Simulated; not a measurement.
Records of electronic-structure calculations.

### The F-SiC-H chair bilayer (AA) between two gates

The cell holds 8 atoms: 2 H, 2 C, 2 Si and 2 F. Cell: a = 3.113 Å, b = 3.113 Å, c = 47.828 Å, α = 90.0°, β = 90.0°, γ = 120.0°. Regions: layer 1: F-SiC-H chair, 4 atoms (1 H, 1 C, 1 Si and 1 F); layer 2: F-SiC-H chair, 4 atoms (1 H, 1 C, 1 Si and 1 F). Vacuum lies along c.

```xyz
8
Lattice="3.1134 0.0000 0.0000 -1.5567 2.6962 0.0000 0.0000 0.0000 47.8279" Properties=species:S:1:pos:R:3
H     1.5567    0.8987   19.6000
C     1.5567    0.8987   20.7072
Si    0.0000    1.7975   21.2638
F     0.0000    1.7975   22.8644
H     1.5567    0.8987   24.9635
C     1.5567    0.8987   26.0678
Si    0.0000    1.7975   26.6311
F     0.0000    1.7975   28.2279
```

```yaml
method: plane-wave DFT, PBE-D3(BJ), built-in PAW (and 1 further level or step)
program: unnamed code
settings_of_one_run: cutoff 420 eV, 30×30×1 k-mesh, smearing width 0.02585 eV, 2 layers, stack F-SiC-H chair bilayer (AA), gates two, opposite, displacement field 0, distance from the layer to a gate 4 Å
cost: 9 runs, 9.1 min in all on 4 threads of Arm Neoverse V1, shared host (the runs of this entry)
notes: The program’s warnings: xc potential rough in thin density.
gap_with_uncharged_gates: 0.0369 eV
electrostatic_distance_between_the_gates: 7.45 Å
geometric_distance_between_the_gates: 16.6 Å
gap_at_3p62_v_nm: none
```

The gap of 0.04 eV is closed at 3.6 V/nm. The layers screen the field: the voltage is that of a vacuum gap 9.2 Å narrower than the real distance.

[Logs are printed without paths, hosts, clocks, repeated set-up lines and the standing remarks that a program may print on its own settings, such as how far it seeks lower states.]

[Hosts, paths, dates, database ids (printed as entryN), source tags and the programs' standing remarks are cut or masked in the printed files.]

[Maps of the electrostatic potential energy from the program leave out the sawtooth potential of an applied field or a dipole correction, so their vacuum need not be flat; planar profiles and work functions include it.]
